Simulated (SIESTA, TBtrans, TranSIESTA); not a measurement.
# Transport through 3 layers of MgO(001) between Au(100) leads, part 3 of 5

How does 3 layers of MgO(001) between Au(100) leads carry current as the voltage rises? The current runs along the third cell vector; the first and last atoms are layers of the leads.

SIESTA 5.4.2, TranSIESTA 5.4.2 and TBtrans 5.4.2; PBE, numerical atomic orbitals (DZP), PseudoDojo norm-conserving files converted to PSML; Green functions with half-infinite leads (the session's first sound run).

So far. Step 2 (The electrode): SIESTA lists orbital radii in bohr. The longest on the lead's atoms, 6.13 bohr, is 3.24 Å, so two such orbitals overlap up to 6.49 Å; the nearest atoms of layers two apart are 10.63 Å apart. The projectors of the pseudopotentials let the Hamiltonian reach a little farther than the overlap. Step 3 (The junction at zero bias, case first run): The open region is not held to a fixed charge; it ends 0.0021 electron over neutrality, which is small.

### 4. Transmission at zero bias, case first run

This step: PBE, numerical atomic orbitals (DZP), PseudoDojo norm-conserving files converted to PSML; open system by non-equilibrium Green functions (TBtrans 5.4.2).

With the Hamiltonian fixed, the transmission follows on an energy grid along the real axis; no further self-consistency is needed.

File TBT.fdf:

```
TS.Voltage 0 eV
%block TBT.k
  18 0 0 0.0
  0 18 0 0.0
  0 0 1 0.0
%endblock TBT.k
%block TBT.Contour.line
  from -1.02 eV to 1.02 eV
  delta 0.04 eV
  method mid-rule
%endblock TBT.Contour.line
TBT.T.Bulk true
TBT.DOS.Gf true
TBT.T.Eig 0
TBT.Elecs.Eta 0.0001 eV
%include DEV.fdf
```

Command:

```
$ OMP_NUM_THREADS=1 mpirun -n 8 tbtrans TBT.fdf > main.tbt0.out
```

Log:

```text
[set-up: chosen lines alone; mixer, timer, moment and ruler lines and repeats of a warning are left out throughout]
                           *  WELCOME TO TBtrans  *
reinit: Reading from file TBT.fdf
reinit: System Label: DEV
tbt: Number of transport k-points = 164
tbt: Electronic temperature (reference)             =  300.0000 K
tbt: No applied bias
tbt:           >> Electrodes <<
tbt: >> Left
tbt:   Chemical shift                               =    0.000000 eV
tbt:   Electronic temperature                       =  300.000000 K
tbt:   Electrode self-energy imaginary Eta          =  0.1000E-03 eV
tbt: >> Right
tbt:   Chemical shift                               =    0.000000 eV
tbt:   Electronic temperature                       =  300.000000 K
tbt:   Electrode self-energy imaginary Eta          =  0.1000E-03 eV
ts:              >> TBtrans contour <<
 Left principal cell is perfect!
 Right principal cell is perfect!
Region (11): [A]-device
  [ 5 -- 15 ]
  [ 1 -- 4 ]
  [ 5 -- 6 ]
  [ 16 -- 19 ]
  [ 14 -- 15 ]
Region (4): [TRI] device region
tbt: [memory] sum of electrode and sparse: 4.651 MB
tbt: Estimated file size of DEV.TBT.nc: 10.092 MB
[...]
Currents (ensure entire Fermi function window):
Left -> Right, V [V] / I [A]:  0.00000     V /  0.00000     A
Left -> Right, V [V] / P [W]:  0.00000     V /  0.00000     W
```

Wall time 97 s (8 MPI ranks of Arm Neoverse N1, shared host); peak memory 0.33 GiB.

Numbers from this step:

| Item | Value |
| --- | --- |
| transmission at the Fermi level | 0.007488 |
| open channels of the lead | 0.9287 |
| conductance | 0.007495 G₀ |
| conductance per area | 6.68e12 S/m² |
| thermopower | -2.142 μV/K |

One spin. The transmission by energy, zero at the Fermi level:

energy (eV), transmission and a bar from the least value:
```
   -1.000     0.0077 ##
   -0.920     0.0075 #
   -0.800     0.0073 #
   -0.720     0.0072 
   -0.600     0.0071 
   -0.520     0.0071 
   -0.440     0.0071 
   -0.320     0.0071 
   -0.240     0.0071 
   -0.160     0.0072 
   -0.040     0.0074 #
    0.000     0.0075 #
    0.040     0.0076 ##
    0.160     0.0079 ###
    0.240     0.0082 ###
    0.320     0.0086 #####
    0.440     0.0092 #######
    0.520     0.0098 ########
    0.600     0.0105 ##########
    0.720     0.0118 ##############
    0.800     0.0129 ##################
    0.920     0.0150 ########################
    1.000     0.0169 ##############################
```

At the mean Fermi level; k in fractions of b1, b2. Transmission by k, the first 40 of 164 rows:

| k1 | k2 | weight | t |
| --- | --- | --- | --- |
| -0.4444 | 0 | 0.006173 | 3.57e-4 |
| -0.3889 | 0 | 0.006173 | 0.001976 |
| -0.3333 | 0 | 0.006173 | 0.00126 |
| -0.2778 | 0 | 0.006173 | 1.17e-5 |
| -0.2222 | 0 | 0.006173 | 0.004573 |
| -0.1667 | 0 | 0.006173 | 0.0241 |
| -0.1111 | 0 | 0.006173 | 0.06855 |
| -0.05556 | 0 | 0.006173 | 0.1306 |
| 0 | 0 | 0.003086 | 0.162 |
| 0.5 | 0 | 0.003086 | 6.64e-13 |
| -0.4444 | 0.05556 | 0.006173 | 3.27e-4 |
| -0.3889 | 0.05556 | 0.006173 | 0.001652 |
| -0.3333 | 0.05556 | 0.006173 | 0.001019 |
| -0.2778 | 0.05556 | 0.006173 | 1.40e-5 |
| -0.2222 | 0.05556 | 0.006173 | 0.003777 |
| -0.1667 | 0.05556 | 0.006173 | 0.01935 |
| -0.1111 | 0.05556 | 0.006173 | 0.05429 |
| -0.05556 | 0.05556 | 0.006173 | 0.1038 |
| 0 | 0.05556 | 0.006173 | 0.1306 |
| 0.05556 | 0.05556 | 0.006173 | 0.1038 |
| 0.1111 | 0.05556 | 0.006173 | 0.05429 |
| 0.1667 | 0.05556 | 0.006173 | 0.01935 |
| 0.2222 | 0.05556 | 0.006173 | 0.003777 |
| 0.2778 | 0.05556 | 0.006173 | 1.40e-5 |
| 0.3333 | 0.05556 | 0.006173 | 0.001019 |
| 0.3889 | 0.05556 | 0.006173 | 0.001652 |
| 0.4444 | 0.05556 | 0.006173 | 3.27e-4 |
| 0.5 | 0.05556 | 0.006173 | 7.67e-11 |
| -0.4444 | 0.1111 | 0.006173 | 2.08e-4 |
| -0.3889 | 0.1111 | 0.006173 | 9.19e-4 |
| -0.3333 | 0.1111 | 0.006173 | 5.05e-4 |
| -0.2778 | 0.1111 | 0.006173 | 2.76e-5 |
| -0.2222 | 0.1111 | 0.006173 | 0.002292 |
| -0.1667 | 0.1111 | 0.006173 | 0.01063 |
| -0.1111 | 0.1111 | 0.006173 | 0.02863 |
| -0.05556 | 0.1111 | 0.006173 | 0.05429 |
| 0 | 0.1111 | 0.006173 | 0.06855 |
| 0.05556 | 0.1111 | 0.006173 | 0.05429 |
| 0.1111 | 0.1111 | 0.006173 | 0.02863 |
| 0.1667 | 0.1111 | 0.006173 | 0.01063 |

Mulliken DOS an atom, one spin over height of the atomic layer and energy from the Fermi level.

Ten even steps from '_' (0.006 states/eV) to '@' (0.211 states/eV), each cell a mean:
```
****______******
****______**++**
****______**++**
****______****##
****______****##
++++______++++**
++**______**++**
****______**++**
****______**++**
****______******
****______******
****______******
**++______++**##
++++______++++**
**++______++++@@
++++______++++**
++++______++++**
++++______++++++
++++______++++++
****______******
****______******
####______######
```
Columns: height of the atomic layer (Å) from 9.38 to 25.1 (not evenly spaced); rows upwards: energy from the Fermi level (eV) from -1 to 1.

One spin. Open channels of the lead against energy, zero at the Fermi level:

| energy (eV) | open channels of the lead |
| --- | --- |
| -1.000 | 0.780 |
| -0.960 | 0.781 |
| -0.880 | 0.805 |
| -0.840 | 0.805 |
| -0.800 | 0.830 |
| -0.720 | 0.830 |
| -0.680 | 0.830 |
| -0.640 | 0.867 |
| -0.560 | 0.867 |
| -0.520 | 0.867 |
| -0.440 | 0.867 |
| -0.400 | 0.867 |
| -0.360 | 0.867 |
| -0.280 | 0.879 |
| -0.240 | 0.904 |
| -0.200 | 0.904 |
| -0.120 | 0.929 |
| -0.080 | 0.929 |
| -0.040 | 0.929 |
| 0.000 | 0.929 |
| 0.040 | 0.929 |
| 0.080 | 0.953 |
| 0.120 | 0.953 |
| 0.200 | 0.953 |
| 0.240 | 0.953 |
| 0.280 | 0.978 |
| 0.360 | 0.990 |
| 0.400 | 0.990 |
| 0.440 | 0.966 |
| 0.520 | 0.978 |
| 0.560 | 1.03 |
| 0.640 | 1.03 |
| 0.680 | 1.03 |
| 0.720 | 1.03 |
| 0.800 | 0.978 |
| 0.840 | 1.00 |
| 0.880 | 1.03 |
| 0.960 | 1.03 |
| 1.000 | 1.03 |

One spin; device region. Density of states, device against energy, zero at the Fermi level; read off at these points:

energy (eV), density of states, device (states/eV) and a bar from the least value:
```
   -1.000      0.942 ############################
   -0.920      0.842 ################
   -0.800      0.770 ########
   -0.720      0.736 ####
   -0.600      0.720 ##
   -0.520      0.714 #
   -0.440      0.705 
   -0.320      0.963 ##############################
   -0.240      0.711 #
   -0.160      0.744 #####
   -0.080      0.780 #########
   -0.040      0.776 #########
    0.000      0.766 ########
    0.040      0.755 ######
    0.160      0.764 #######
    0.240      0.750 ######
    0.320      0.760 #######
    0.400      0.785 ##########
    0.440      0.701 
    0.520      0.716 ##
    0.600      0.786 ##########
    0.720      0.800 ###########
    0.800      0.728 ###
    0.920      0.771 ########
    1.000      0.789 ##########
```

The conductance is 0.00750 G0. The thermopower is negative, since T(E) rises through the Fermi level. By hand: With G0 = 2e²/h = 77.48 µS, G = 0.00750 × 77.48 µS = 0.581 µS, a resistance of 1.72 MΩ a cell. Mott's formula S = −(π²k²T/3e) d ln T/dE has the factor 7.33 µV/K × eV at 300 K; T(−0.05 eV) = 0.007388 and T(+0.05 eV) = 0.007605 give a slope of 0.290 per eV and S ≈ -2.13 µV/K, against -2.14 from the full integral. Per area that is a resistance of 0.150 Ω µm². The largest transmission lies at normal incidence, 0.16.

### 5. The open system under bias, bias -0.3 V

This step: PBE, numerical atomic orbitals (DZP), PseudoDojo norm-conserving files converted to PSML; open system by non-equilibrium Green functions (TranSIESTA 5.4.2).

The lower lead's level is set to -0.15 eV and the upper one's to +0.15 eV. The run starts from the density of the voltage before, since a large jump in bias often fails to converge.

File DEV.fdf:

```
SystemLabel DEV
NumberOfAtoms 19
NumberOfSpecies 3
%block ChemicalSpeciesLabel
  1 79 Au
  2 8 O
  3 12 Mg
%endblock ChemicalSpeciesLabel
LatticeConstant 1.0 Ang
%block LatticeVectors
  2.948635 0.000000 0.000000
  0.000000 2.948635 0.000000
  0.000000 0.000000 34.460000
%endblock LatticeVectors
AtomicCoordinatesFormat Ang
%block AtomicCoordinatesAndAtomicSpecies
  0.000000 0.000000 1.042500 1
  1.474318 1.474318 3.127500 1
  0.000000 0.000000 5.212500 1
  1.474318 1.474318 7.297500 1
  0.000000 0.000000 9.382500 1
  1.474318 1.474318 11.467500 1
  1.474318 1.474318 14.067500 2
  0.000000 0.000000 14.067500 3
  0.000000 0.000000 16.187500 2
  1.474318 1.474318 16.187500 3
  1.474318 1.474318 18.307500 2
  0.000000 0.000000 18.307500 3
  1.474318 1.474318 20.907500 1
  0.000000 0.000000 22.992500 1
  1.474318 1.474318 25.077500 1
  0.000000 0.000000 27.162500 1
  1.474318 1.474318 29.247500 1
  0.000000 0.000000 31.332500 1
  1.474318 1.474318 33.417500 1
%endblock AtomicCoordinatesAndAtomicSpecies
XC.Functional GGA
XC.Authors PBE
PAO.BasisSize DZP
PAO.EnergyShift 0.01 Ry
PAO.SplitNorm 0.15
Mesh.Cutoff 300 Ry
ElectronicTemperature 300 K
Spin non-polarized
MaxSCFIterations 120
SCF.MustConverge true
SCF.DM.Tolerance 0.002
SCF.H.Tolerance 0.03 eV
TS.SCF.DM.Tolerance 0.0001
TS.SCF.H.Tolerance 3.675e-04 Ry
SCF.Mixer.Method Pulay
SCF.Mixer.Weight 0.05
SCF.Mixer.History 4
WriteMullikenPop 1
%block kgrid.MonkhorstPack
  10 0 0 0.0
  0 10 0 0.0
  0 0 2 0.0
%endblock kgrid.MonkhorstPack
%block TS.Elecs
  Left
  Right
%endblock TS.Elecs
%block TS.Elec.Left
  HS ELEC.TSHS
  DM-init bulk
  chemical-potential Left
  semi-inf-direction -A3
  electrode-position 1
  bulk true
  Eta 0.0001 eV
  Out-of-core false
  tbt.Out-of-core false
%endblock TS.Elec.Left
%block TS.Elec.Right
  HS ELEC.TSHS
  DM-init bulk
  chemical-potential Right
  semi-inf-direction +A3
  electrode-position end -1
  bulk true
  Eta 0.0001 eV
  Out-of-core false
  tbt.Out-of-core false
%endblock TS.Elec.Right
%block TS.ChemPots
  Left
  Right
%endblock TS.ChemPots
%block TS.ChemPot.Left
  mu V/2
  contour.eq
    begin
      C-Left
      T-Left
    end
%endblock TS.ChemPot.Left
%block TS.Contour.C-Left
  part circle
  from -130.0 eV + V/2 to -10 kT + V/2
  points 40
  method g-legendre
%endblock TS.Contour.C-Left
%block TS.Contour.T-Left
  part tail
  from prev to inf
  points 10
  method g-fermi
%endblock TS.Contour.T-Left
%block TS.ChemPot.Right
  mu -V/2
  contour.eq
    begin
      C-Right
      T-Right
    end
%endblock TS.ChemPot.Right
%block TS.Contour.C-Right
  part circle
  from -130.0 eV - V/2 to -10 kT - V/2
  points 40
  method g-legendre
%endblock TS.Contour.C-Right
%block TS.Contour.T-Right
  part tail
  from prev to inf
  points 10
  method g-fermi
%endblock TS.Contour.T-Right
TS.Elecs.Neglect.Principal true
TS.Contours.Eq.Pole 2.5 eV
%block TS.Contours.nEq
  neq
%endblock TS.Contours.nEq
%block TS.Contour.nEq.neq
  part line
  from -|V|/2 - 5 kT to |V|/2 + 5 kT
  delta 0.02 eV
  method mid-rule
%endblock TS.Contour.nEq.neq
Diag.ParallelOverK true
SaveElectrostaticPotential true
DM.UseSaveDM true
SolutionMethod transiesta
TS.Voltage -0.3 eV
TS.SCF.dQ.Converge false
TS.Contours.nEq.Eta 0.005 eV
```

Command:

```
$ OMP_NUM_THREADS=1 mpirun -n 8 siesta DEV.fdf > main.scf-0.3.out
```

Log:

```text
[set-up: chosen lines alone; mixer, timer, moment and ruler lines and repeats of a warning are left out throughout]
                           *  WELCOME TO SIESTA  *
reinit: Reading from file DEV.fdf
reinit: System Label: DEV
Semicore shell(s) with  8 electrons included in the valence for Au
Semicore shell(s) with  8 electrons included in the valence for Mg
# WARNING: This information might be incomplete!
siesta: System type = bulk
initatomlists: Number of atoms, orbitals, and projectors:     19   313   388
redata: Spin configuration                          = none
redata: Mesh Cutoff                                 =   300.0000 Ry
redata: Max. number of SCF Iter                     =      120
Total number of electrons:   295.000000
siesta: k-grid: Number of k-points = 116
Electrode: Left has very few k-points in the semi-infinite direction, at least 20 is recommended.
ts: Voltage                                         =   -0.3000 Volts
ts: Electronic temperature                          =  300.000000 K
ts: Solution method                                 =    BTD
ts:           >> Electrodes <<
ts: >> Left
ts:   Semi-infinite direction for electrode         = negative wrt. E3
ts:   Chemical shift                                =   -0.150000 eV
ts:   Electronic temperature                        =  300.000000 K
ts:   Bulk H, S in electrode region                 =    T
ts: >> Right
ts:   Semi-infinite direction for electrode         = positive wrt. E3
ts:   Chemical shift                                =    0.150000 eV
ts:   Electronic temperature                        =  300.000000 K
ts:   Bulk H, S in electrode region                 =    T
ts:            >> Residual contour <<
ts:    Number of poles                              =   16
ts:    Number of poles                              =   16
ts:          >> Equilibrium contour <<
ts:         >> non-Equilibrium contour <<
 Left principal cell is perfect!
 Right principal cell is perfect!
Attempting to read DM, EDM from TSDE file... Succeeded...
                     *  WELCOME TO TRANSIESTA  *
InitMesh: MESH = 32 x 32 x 360 = 368640
InitMesh: Mesh cutoff (required, used) =   300.000   301.631 Ry
[...]
transiesta: Charge distribution, target =    295.00000
Total charge                  [Q]  :    295.00208
Device                        [D]  :    142.42390
Left                          [E1] :    75.42801
Left                 / device [C1] :     0.57780
Right                         [E2] :    75.42801
Right                / device [C2] :     0.57236
Other                         [O]  :      0.57199
Excess charge                [dQ]  :  2.07969E-03
ts-q:         D        E1        C1        E2        C2         dQ
ts-q:   142.458    75.428     0.527    75.428     0.612  0.250E-01
[...]
iscf     Eharris(eV)        E_KS(eV)     FreeEng(eV)     dDmax    Ef(eV) dHmax(eV)
ts-scf:    1   -68381.993281   -68384.460215   -68384.460215  0.049417 -2.223595 10.312483
ts-q:   142.302    75.428     0.730    75.428     0.005 -0.535E+00
ts-scf:    2   -68259.764256   -68347.384937   -68347.384937  0.342893 -2.223595 62.205691
ts-q:   142.466    75.428     0.602    75.428     0.609  0.105E+00
ts-scf:    3   -68390.012092   -68386.659400   -68386.659400  0.339814 -2.223595  2.707770
ts-q:   142.427    75.428     0.580    75.428     0.588  0.229E-01
ts-scf:    4   -68385.210891   -68385.951779   -68385.951779  0.021263 -2.223595  1.368248
ts-q:   142.436    75.428     0.582    75.428     0.585  0.304E-01
ts-scf:    5   -68385.977534   -68385.966445   -68385.966445  0.004385 -2.223595  1.146845
ts-q:   142.425    75.428     0.578    75.428     0.575  0.619E-02
ts-scf:    6   -68385.505925   -68385.738657   -68385.738657  0.007535 -2.223595  0.200759
ts-q:   142.424    75.428     0.577    75.428     0.573  0.268E-02
ts-scf:    7   -68385.656411   -68385.697557   -68385.697557  0.001297 -2.223595  0.067933
ts-q:   142.424    75.428     0.577    75.428     0.572  0.187E-02
ts-scf:    8   -68385.678342   -68385.687953   -68385.687953  0.001077 -2.223595  0.012671
ts-q:   142.424    75.428     0.577    75.428     0.572  0.194E-02
ts-scf:    9   -68385.689885   -68385.688923   -68385.688923  0.000116 -2.223595  0.009311
ts-q:   142.424    75.428     0.578    75.428     0.572  0.217E-02
ts-scf:   10   -68385.694367   -68385.691638   -68385.691638  0.000120 -2.223595  0.008607
ts-q:   142.424    75.428     0.578    75.428     0.572  0.190E-02
ts-scf:   11   -68385.687940   -68385.689793   -68385.689793  0.000082 -2.223595  0.006181
ts-q:   142.424    75.428     0.578    75.428     0.572  0.205E-02
ts-scf:   12   -68385.694011   -68385.691902   -68385.691902  0.000115 -2.223595  0.002592
ts-q:   142.424    75.428     0.578    75.428     0.572  0.206E-02
ts-scf:   13   -68385.692164   -68385.692032   -68385.692032  0.000055 -2.223595  0.001828
SCF Convergence by DM+H criterion
max |DM_out - DM_in|         :     0.0000547860
max |H_out - H_in|      (eV) :     0.0018276771
     Q(TS) - Q(dev)          :     0.0020613297
SCF cycle converged after 13 iterations
[...]
siesta: E_KS(eV) =           -58612.2589
[...]
Max    0.703476    constrained
[...]
Max    0.703476    constrained
[...]
transiesta: Charge distribution, target =    295.00000
Total charge                  [Q]  :    295.00206
Device                        [D]  :    142.42400
Left                          [E1] :    75.42801
Left                 / device [C1] :     0.57766
Right                         [E2] :    75.42801
Right                / device [C2] :     0.57239
Other                         [O]  :      0.57199
Excess charge                [dQ]  :  2.06133E-03
[...]
siesta: Final energy (eV):
siesta:  Band Struct. =   -9802.184088
siesta:       Kinetic =   18702.942077
siesta:       Hartree =   17242.239548
siesta:         Edftu =       0.000000
siesta:       Eso     =       0.000000
siesta:    Ext. field =       0.000000
siesta:         Exch. =   -9610.738853
siesta:         Corr. =    -592.889396
siesta:     Bulk bias =       0.000000
siesta:   Exch.-corr. =  -10203.628248
siesta:  Ion-electron =  -55151.237301
siesta:       Ion-ion =  -29202.574985
siesta:       Ekinion =       0.000000
siesta: D3 dispersion =       0.000000
siesta:         Total =  -58612.258909
ts:         E-dN  =       2.685544
ts:     Band Stru =   -4690.555052
ts:       Kinetic =    9468.985826
ts:      Ion-elec =  -55690.714173
ts:         Total =  -68385.692032
siesta:         Fermi =      -2.223595
siesta: Atomic forces (eV/Ang):
siesta:      1    0.000002    0.000002    0.045171
siesta:      2   -0.000001   -0.000001    0.000262
siesta:      3    0.000016   -0.000018    0.039131
siesta:      4   -0.000098    0.000241   -0.112896
siesta:      5    0.000029   -0.000065    0.185881
siesta:      6    0.000063   -0.000177   -0.329487
siesta:      7   -0.000148    0.000315    0.344169
siesta:      8   -0.000006    0.000052   -0.635453
siesta:      9    0.000094   -0.000192   -0.092169
siesta:     10    0.000018   -0.000053    0.025119
siesta:     11    0.000018   -0.000051   -0.504727
siesta:     12    0.000026   -0.000074    0.703476
siesta:     13   -0.000066    0.000179    0.374504
siesta:     14   -0.000078    0.000265   -0.123230
siesta:     15    0.000050   -0.000208    0.035419
siesta:     16    0.000096   -0.000254   -0.007487
siesta:     17   -0.000013    0.000038   -0.019962
siesta:     18    0.000002    0.000002   -0.000343
siesta:     19   -0.000001   -0.000001    0.046129
siesta: ----------------------------------------
siesta:    Tot    0.000002    0.000002   -0.026492
[...]
WARNING: BASIS_ENTHALPY and BASIS_HARRIS_ENTHALPY files are deprecated. They will be removed in future releases.
[...]
Mulliken Atomic Populations:
Atom #   charge [q] valence [e]  Species
     1    -0.000000   19.000000  Au
     2     0.000000   19.000000  Au
     3    -0.000048   19.000048  Au
     4    -0.002789   19.002789  Au
     5     0.009725   18.990275  Au
     6     0.029609   18.970391  Au
     7    -0.833243    6.833243  O
     8     0.827231    9.172769  Mg
     9    -0.965866    6.965866  O
    10     0.906472    9.093528  Mg
    11    -0.835615    6.835615  O
    12     0.826946    9.173054  Mg
    13     0.028327   18.971673  Au
    14     0.008934   18.991066  Au
    15    -0.001544   19.001544  Au
    16    -0.000249   19.000249  Au
    17     0.000049   18.999951  Au
    18    -0.000000   19.000000  Au
    19     0.000000   19.000000  Au
--------------------
 Total    -0.002061
[...]
Job completed
Job completed
```

Run time: 9.7 min. Hardware: 8 MPI ranks; peak memory 1.5 GiB.

Numbers from this step:

* excess charge of the open region: 0.00206 e

Electrostatic, planar mean. The potential energy less that at 0 V, bias -0.3 V by z:

| z (Å) | potential energy less that at 0 V, bias -0.3 V (eV) |
| --- | --- |
| 0 | -0.150 |
| 1 | -0.150 |
| 2 | -0.149 |
| 3 | -0.149 |
| 4 | -0.149 |
| 5 | -0.149 |
| 6 | -0.149 |
| 7 | -0.148 |
| 8 | -0.149 |
| 9 | -0.149 |
| 10 | -0.146 |
| 11 | -0.146 |
| 12 | -0.145 |
| 13 | -0.120 |
| 14 | -0.0931 |
| 15 | -0.0590 |
| 16 | -0.00883 |
| 17 | 0.0356 |
| 18 | 0.0823 |
| 19 | 0.109 |
| 20 | 0.141 |
| 21 | 0.147 |
| 22 | 0.146 |
| 23 | 0.148 |
| 24 | 0.148 |
| 25 | 0.148 |
| 26 | 0.148 |
| 27 | 0.148 |
| 28 | 0.149 |
| 29 | 0.149 |
| 30 | 0.149 |
| 31 | 0.150 |
| 32 | 0.150 |
| 33 | 0.150 |
| 34 | 0.151 |

The open region is not held to a fixed charge; it ends 0.0021 electron over neutrality, which is small. Between means over 1.5 Å inside either lead (below z = 11.5 and above 23.0 Å) the potential energy changes by 97.9 % of the bias.

(Part 3 of 5 ends here.)

[Logs are printed without paths, hosts, clocks, repeated set-up lines and the standing remarks that a program may print on its own settings, such as how far it seeks lower states.]

[Hosts, paths, dates, database ids (printed as entryN), source tags and the programs' standing remarks are cut or masked in the printed files.]

[The hand estimate by Mott's formula is printed only where it lies within 25 % of the full integral.]
